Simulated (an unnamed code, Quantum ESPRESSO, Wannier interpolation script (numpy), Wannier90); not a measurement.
# 1T NiTe2 monolayer: intrinsic spin Hall effect, part 3 of 3

Aim: the intrinsic spin Hall conductivity of 1T NiTe2 monolayer and its change with filling.

Quantum ESPRESSO and Wannier90; PBE, plane waves, spinors with spin–orbit coupling; Wannier interpolation.

So far. Step 10 (Interpolation on dense meshes): The model follows the run's bands within 1.5 eV of the Fermi energy to 50 meV r.m.s. and 162 meV at worst, inside the 50 and 400 meV that were set as limits. Step 10 (Interpolation on dense meshes): On the meshes from coarse to fine the spin Hall component z:xy at 100 K reads 0.234, 0.255 and 0.265 (hbar/e) e²/h. The last step changes it by about 4 %.

### 11. Spin Hall conductivity by postw90

Level of this step: PBE plane-wave DFT on spinors with spin-orbit coupling, PseudoDojo norm-conserving fully relativistic potentials; Wannier interpolation, rigid bands, intrinsic parts (Wannier90).

postw90 gives one component by its own formula, as a check of size and sign.

Input file w.win:

```
(the same file with)
berry = true
berry_task = shc
shc_method = qiao
berry_kmesh = 48 48 1
shc_alpha = 1
shc_beta = 2
shc_gamma = 3
kubo_adpt_smr = false
kubo_smr_fixed_en_width = 0.1
fermi_energy_min = 0.4955
fermi_energy_max = 2.4955
fermi_energy_step = 0.1
```

Launch:

```
$ OMP_NUM_THREADS=1 mpirun -n 4 postw90.x w > shc.out
```

The log of the run:

```text
[excerpt: banners, tables of k-points and intermediate centres left out]
                                    SYSTEM
                                    ------
                              Lattice Vectors (Ang)
                    a_1     3.802606   0.000000   0.000000
                    a_2    -1.901303   3.293154  -0.000000
                    a_3     0.000000  -0.000000  16.020000
                   Unit Cell Volume:     200.61154  (Ang^3)
                        Reciprocal-Space Vectors (Ang^-1)
                    b_1     1.652336   0.953977   0.000000
                    b_2    -0.000000   1.907954   0.000000
                    b_3    -0.000000   0.000000   0.392209
 *----------------------------------------------------------------------------*
 |   Site       Fractional Coordinate          Cartesian Coordinate (Ang)     |
 +----------------------------------------------------------------------------+
 | ni   1   0.00000   0.00000   0.50000   |    0.00000   0.00000   8.01000    |
 | te   1   0.33333   0.66667   0.58413   |   -0.00000   2.19544   9.35770    |
 | te   2   0.66667   0.33333   0.41587   |    1.90130   1.09772   6.66230    |
 *----------------------------------------------------------------------------*
 *-------------------------------- POSTW90 -----------------------------------*
 |  Number of Wannier Functions               :                28             |
 |  Number of electrons per state             :                 1             |
 |  Scissor shift applied to conduction bands :             0.000             |
 |  Number of valence bands                   :       not defined             |
 |  Fermi energy     :      21 steps from    0.495 to    2.495 eV             |
 |  Output verbosity (1=low, 5=high)          :                 1             |
[... cut ...]
 | Completeness relation is fully satisfied [Eq. (B1), PRB 56, 12847 (1997)]  |
 +----------------------------------------------------------------------------+
 |                  b_k Vectors (Ang^-1) and Weights (Ang^2)                  |
 |                  ----------------------------------------                  |
 |            No.         b_k(x)      b_k(y)      b_k(z)        w_b           |
 |            ---        --------------------------------     --------        |
 +----------------------------------------------------------------------------+
 |                           b_k Directions (Ang^-1)                          |
 |                           -----------------------                          |
 |            No.           x           y           z                         |
 |            ---        --------------------------------                     |
 +----------------------------------------------------------------------------+
 Reading restart information from file w.chk :
 written on   at 23:15:52 ... done
 Reading overlaps from w.mmn in get_AA_R
 Computed and read Wannier centres different. This can happen for guiding_centres=T
 Reading spin matrices from w.spn in get_SS_R : Created
 Reading spin matrices from w.spn in get_SHC_R : Created
 Reading overlaps from w.mmn in get_SHC_R
 Properties calculated in module  b e r r y
   * Spin Hall Conductivity
     Qiao's SHC (Phys.Rev.B 98.214402)
     Fermi energy scan
 Calculation started
   k-points       wall      diff
 Interpolation grid: 48 48 1
 Using fixed smearing
       fixed smearing width    0.100 eV
 Output data files related to Spin Hall conductivity:
   * w-shc-fermiscan.dat
 All done: postw90 exiting
```

T = 0 K, mesh [48, 48, 1]. The spin Hall conductivity, z:xy by shift of the Fermi energy, zero at the Fermi energy typed for the model:

| shift of the Fermi energy (eV) | spin Hall conductivity, z:xy ((hbar/e) e²/h) |
| --- | --- |
| -1.000 | 0.68 |
| -0.900 | 0.774 |
| -0.800 | 0.759 |
| -0.700 | 0.832 |
| -0.600 | 1.00 |
| -0.500 | 1.11 |
| -0.400 | 0.981 |
| -0.300 | 0.634 |
| -0.200 | 0.31 |
| -0.100 | 0.168 |
| 0.000 | 0.021 |
| 0.100 | 0.258 |
| 0.200 | 0.673 |
| 0.300 | 0.577 |
| 0.400 | 0.293 |
| 0.500 | 0.406 |
| 0.600 | 1.05 |
| 0.700 | 1.52 |
| 0.800 | 1.13 |
| 0.900 | 1.04 |
| 1.000 | 1.02 |

The scan is centred on the Fermi energy typed for the model. At zero temperature and on this coarse mesh it is a rough check: at zero shift it gives 0.021 against 0.265 from the script's dense sum, whose Fermi energy is moved by -53 meV.

### 12. Size in conductance quanta

The log gives 64.1 (ħ/e) × S/cm for a cell 16.02 Å high. A sheet's conductance is that value times the height: 64.1 S/cm × 16.02×10⁻⁸ cm = 1.027×10⁻⁵ S. One quantum is e²/h = 3.874×10⁻⁵ S, so the sheet carries 0.265 (ħ/e) × e²/h, whatever the vacuum.

### 13. Outcome

| Property | Result |
| --- | --- |
| spin Hall conductivity z:xy (spin:current,field) at 100 K | 0.265 (hbar/e) e²/h |
| Wannier functions | 28, miss along the path 50 meV r.m.s. near the Fermi energy |

**Reading.** The spin Hall conductivity z:xy is 0.265 (hbar/e) e²/h. Within ±1.0 eV this spin Hall component is largest in size, about 2.0, with the Fermi energy shifted by 0.75 eV; away from zero shift the mesh wasn't checked. Only the intrinsic part is computed; wherever there are carriers, scattering adds side-jump and skew parts of either sign.

[Logs and program files are shortened in this print: banners, set-up blocks, solver, clock and traceback lines can be left out without a mark of their own.]

[Logs are printed without paths, hosts, clocks, repeated set-up lines and the standing remarks that a program may print on its own settings, such as how far it seeks lower states.]

[Hosts, paths, dates, database ids (printed as entryN), source tags and the programs' standing remarks are cut or masked in the printed files.]

[Where a cell is said to come from a database of computed structures, the database is the Materials Project.]

[Lattice constants of own cells that a recipe calls measured were typed without a cited source.]

[This study's Quantum ESPRESSO runs used version 7.5.]
